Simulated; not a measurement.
Records of electronic-structure calculations.

**Bismuthene bilayer (AB) in a perpendicular field**

The cell holds 4 atoms: 4 Bi. Its edges and angles: a = 4.389 Å, b = 4.389 Å, c = 23.887 Å, α = 90.0°, β = 90.0°, γ = 120.0°. Regions: layer 1: bismuthene, 2 atoms (2 Bi); layer 2: bismuthene, 2 atoms (2 Bi). Vacuum lies along c.

```yaml
method: plane-wave DFT, PBE-D3(BJ), built-in PAW (and 3 further levels or steps)
program: unnamed code
settings_of_one_run: cutoff 420 eV, 12×12×1 k-mesh, smearing width 0.02585 eV, 2 layers, stack bismuthene bilayer (AB)
cost: 13 runs, 2.4 min in all on 4 threads of AMD EPYC 9R45, shared host (the runs of this entry)
notes: The program’s warnings: xc potential rough in thin density. The field series itself is without spin-orbit coupling.
gap_without_field: none
work_function_upper_face: 3.90 eV
equivalent_conductor_thickness_atoms_held: 8.84 Å
equivalent_conductor_thickness_atoms_relaxed: 8.84 Å
```

The induced dipole equals that of a perfect conductor 8.84 Å thick, while the outer atoms lie 5.89 Å apart. There is no gap over 0.03 eV, with or without the field.

[Logs are printed without paths, hosts, clocks, repeated set-up lines and the standing remarks that a program may print on its own settings, such as how far it seeks lower states.]

[Hosts, paths, dates, database ids (printed as entryN), source tags and the programs' standing remarks are cut or masked in the printed files.]

[Maps of the electrostatic potential energy from the program leave out the sawtooth potential of an applied field or a dipole correction, so their vacuum need not be flat; planar profiles and work functions include it.]
